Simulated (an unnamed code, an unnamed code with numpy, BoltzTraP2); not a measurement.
# Band extrema and thermoelectric coefficients of KCuI2 (invented, alpha-NaFeO2 type), part 4 of 4

How do electrons and holes move in KCuI2 (invented, alpha-NaFeO2 type)? Find the band edges, their curvature and the transport coefficients against doping.

unnamed code; DFT PBE, scalar-relativistic, plane waves, PAW.

So far, gap on the ground-state mesh (eV): step 2 (a first look on a coarse mesh) 1.37; step 3 (rough relaxation) 1.50; step 4 (relaxation) 1.48; step 5 (tighter thresholds) 1.48; step 7 (curvature at the band edges) 1.48.

## Step 9: BoltzTraP2 (continued)

Resolved: 1.6 or more steps of the interpolation mesh to the thermal or Fermi wavevector, and some 400 points in the thermal shell; interpolated between the rows of .condtens and .halltens to the stated doping; y agrees with x. Transport, by row, the first 40 of 48 rows:

```csv
T (K),"doping (cm^-3, + holes)",mu - E_VBM (eV),S x (uV/K),S z (uV/K),sigma/tau x (1/(Ω m s)),sigma/tau z (1/(Ω m s)),kappa_e/tau x (W/(m K s)),kappa_e/tau z (W/(m K s)),"R_H xyz, B along z (cm³/C)",resolved by the mesh
200,-1.00e21,2.111,-23.2,-17,5.98e19,4.64e19,2.88e14,2.26e14,-0.00614,yes
200,-3.00e20,1.942,-34.6,-29.7,2.30e19,2.00e19,1.13e14,1.01e14,-0.0208,yes
200,-1.00e20,1.762,-28.5,-25,9.35e18,8.60e18,4.66e13,4.11e13,-0.0633,yes
200,-3.00e19,1.611,-52.8,-52.7,3.14e18,2.87e18,1.51e13,1.36e13,-0.212,yes
200,-1.00e19,1.539,-97.3,-98,1.13e18,1.02e18,4.72e12,4.32e12,-0.621,no
200,-1.00e18,1.47,-262.1,-267.8,1.17e17,1.03e17,4.44e11,3.85e11,-6.19,no
200,1.00e18,0.0838,658.3,606.1,1.73e16,3.86e15,8.37e10,1.03e10,7.92,yes
200,1.00e19,0.0438,461.2,408.5,1.73e17,3.82e16,8.38e11,1.03e11,0.79,yes
200,3.00e19,0.0241,369.1,315.5,5.16e17,1.12e17,2.51e12,3.05e11,0.262,yes
200,1.00e20,8.00e-4,274,217.3,1.69e18,3.51e17,8.33e12,9.77e11,0.0771,yes
200,3.00e20,-0.0241,200.3,136.2,4.88e18,8.88e17,2.42e13,2.63e12,0.0244,yes
200,1.00e21,-0.0585,142.9,67.6,1.49e19,1.89e18,6.71e13,5.95e12,0.00594,yes
400,-1.00e21,2.106,-43.1,-34.3,5.91e19,4.57e19,5.64e14,4.22e14,-0.00618,yes
400,-3.00e20,1.93,-59,-53.3,2.26e19,1.97e19,2.41e14,2.04e14,-0.0211,yes
400,-1.00e20,1.756,-51.7,-51.2,9.36e18,8.45e18,9.20e13,8.22e13,-0.0627,yes
400,-3.00e19,1.603,-99,-98.6,3.13e18,2.84e18,2.71e13,2.45e13,-0.21,yes
400,-1.00e19,1.523,-167,-167.1,1.09e18,9.90e17,8.68e12,7.84e12,-0.628,yes
400,-1.00e18,1.423,-350.8,-352.4,1.12e17,1.01e17,8.30e11,7.40e11,-6.25,yes
400,1.00e18,0.2192,783,709,1.38e16,1.75e15,8.09e10,8.49e9,6.02,yes
400,1.00e19,0.1397,584.8,510.9,1.38e17,1.74e16,8.07e11,8.49e10,0.6,yes
400,3.00e19,0.1016,490.5,416.7,4.13e17,5.17e16,2.41e12,2.54e11,0.199,yes
400,1.00e20,0.0592,388.3,314.6,1.37e18,1.67e17,7.89e12,8.37e11,0.0589,yes
400,3.00e20,0.0188,297.4,224.4,4.03e18,4.59e17,2.26e13,2.44e12,0.0188,yes
400,1.00e21,-0.0302,202.3,133.8,1.27e19,1.19e18,6.59e13,7.57e12,0.00493,yes
600,-1.00e21,2.097,-63.2,-49.1,5.80e19,4.42e19,8.17e14,5.72e14,-0.00623,yes
600,-3.00e20,1.912,-83.7,-74.8,2.21e19,1.91e19,3.65e14,2.96e14,-0.0212,yes
600,-1.00e20,1.743,-84.7,-82.2,9.12e18,8.20e18,1.43e14,1.24e14,-0.0631,yes
600,-3.00e19,1.589,-139.4,-138.4,3.05e18,2.77e18,3.97e13,3.54e13,-0.21,yes
600,-1.00e19,1.498,-216.6,-216.1,1.05e18,9.57e17,1.27e13,1.13e13,-0.63,yes
600,-1.00e18,1.362,-406.1,-406.2,1.07e17,9.74e16,1.23e12,1.10e12,-6.28,yes
600,1.00e18,0.3726,821.6,789.1,1.10e16,1.07e15,5.90e10,1.21e10,5.35,yes
600,1.00e19,0.2535,623.2,590.9,1.10e17,1.07e16,5.90e11,1.21e11,0.535,yes
600,3.00e19,0.1965,528.6,496.6,3.30e17,3.19e16,1.76e12,3.63e11,0.178,yes
600,1.00e20,0.1336,425.1,394.1,1.10e18,1.05e17,5.83e12,1.21e12,0.0529,yes
600,3.00e20,0.0751,331,303.1,3.25e18,3.01e17,1.71e13,3.60e12,0.0172,yes
600,1.00e21,0.0071,228.6,211.9,1.04e19,8.76e17,5.33e13,1.18e13,0.00481,yes
800,-1.00e21,2.084,-81.3,-61.2,5.65e19,4.21e19,1.03e15,6.69e14,-0.00632,yes
800,-3.00e20,1.888,-107.9,-94.9,2.15e19,1.83e19,4.75e14,3.64e14,-0.0215,yes
800,-1.00e20,1.72,-121.2,-115.1,8.75e18,7.79e18,1.94e14,1.59e14,-0.064,yes
800,-3.00e19,1.566,-179.9,-176.9,2.92e18,2.64e18,5.55e13,4.72e13,-0.212,yes
```

Where its mesh resolves the carriers it lies within 1 µV/K of the own sums, in the mean over directions.

## Step 10: Results

```json
{
 "gap": "1.476 eV, indirect",
 "valence-band maximum": "T",
 "conduction-band minimum": "Γ",
 "electron masses (mₑ)": "0.235, 0.235, 0.259",
 "hole masses along [100], from the top branch down (mₑ)": "2.44, 0.507",
 "hole masses along [001], from the top branch down (mₑ)": "4.18, 4.18",
 "Seebeck coefficient at 300 K, n-type 1e19 cm⁻³ (x, y, z)": "-137, -137, -137 µV/K",
 "Seebeck coefficient at 300 K, p-type 1e19 cm⁻³ (x, y, z)": "543, 543, 467 µV/K"
}
```

What this shows: KCuI2 (invented, alpha-NaFeO2 type) has an indirect gap of 1.48 eV at this level, from T to Γ, with conductivity masses of 0.24 mₑ (from the curvature) for electrons and 2.5 mₑ (thermal average) for holes. The conduction valley is nearly isotropic. The valence top is 2-fold degenerate, so holes have several branches whose masses depend on direction. At 1e20 cm⁻³ and 300 K the power factor over τ is larger for holes, by a factor of 10; equal relaxation times are assumed, which favours heavy bands. BoltzTraP2 and the finer own interpolation differ by 0 µV/K in the median over 12 shared points, 0 at most. Between 1e17 and 1e18 cm⁻³ the Seebeck coefficient of holes falls by 198 µV/K, the (k/e) ln 10 = 198 µV/K a decade of a non-degenerate gas. Semilocal functionals usually give gaps that are too small, and light masses that are too light along with them. Spin–orbit coupling is left out, which can shift and split bands of the heavier elements. The structure was built on a prototype and is not known to exist; its stability against other structures was not tested. A zone-centre mode is imaginary: this structure is unstable and would distort. An elastic constant combination is negative: this structure is mechanically unstable.

Measured cost of this study's runs, whether or not they are used above (KCuI2, 4 atoms), all on 2 threads of Intel Xeon Platinum 8488C (Sapphire Rapids), shared host:

| program | run | level | k-mesh | cutoff | dense mesh | runs | wall time |
| --- | --- | --- | --- | --- | --- | --- | --- |
| unnamed code | SCF | PBE | 6×6×6 | 420 eV | – | 1 | 3 s |
| unnamed code | cell relaxation | PBE | 6×6×6 to 9×9×9 | 420 eV | – | 3 | 21 to 44 s each |
| unnamed code | SCF, dense-mesh levels and bands, from a saved state | PBE | 9×9×9 | 420 eV | 18×18×18 | 1 | 43 s |
| unnamed code | SCF and states at listed k-points, from a saved state | PBE | 9×9×9 | 420 eV | – | 1 | 20 s |
| BoltzTraP2 | BoltzTraP2 interpolation and integration | PBE | – | – | 18×18×18 | 1 | 13 s |
| unnamed code | relaxation of atoms and states at listed k-points | PBE | 6×6×6 | 420 eV | – | 6 | 9.9 to 37 s each |
| unnamed code | DFPT phonons | PBE | 9×9×9 | 420 eV | – | 1 | 11 min |
| unnamed code | SCF | PBE, spin-orbit | 9×9×9 | 420 eV | – | 1 | 57 s |
| unnamed code | SCF, dense-mesh levels and bands, from a saved state | PBE, spin-orbit | 9×9×9 | 420 eV | 18×18×18 | 1 | 7.7 min |
| unnamed code | SCF and states at listed k-points, from a saved state | PBE, spin-orbit | 9×9×9 | 420 eV | – | 1 | 3.1 min |
| BoltzTraP2 | BoltzTraP2 interpolation and integration | PBE, spin-orbit | – | – | 18×18×18 | 1 | 8 s |
| unnamed code | SCF | RPBE | 9×9×9 | 420 eV | – | 1 | 7.7 s |
| unnamed code | SCF, dense-mesh levels and bands, from a saved state | RPBE | 9×9×9 | 420 eV | 18×18×18 | 1 | 34 s |
| unnamed code | SCF and states at listed k-points, from a saved state | RPBE | 9×9×9 | 420 eV | – | 1 | 16 s |
| BoltzTraP2 | BoltzTraP2 interpolation and integration | RPBE | – | – | 18×18×18 | 1 | 6.3 s |

[Launcher and loader lines and one remark on files are left out of these logs.]

[Logs are printed without paths, hosts, clocks, repeated set-up lines and the standing remarks that a program may print on its own settings, such as how far it seeks lower states.]

[Hosts, paths, dates, database ids (printed as entryN), source tags and the programs' standing remarks are cut or masked in the printed files.]
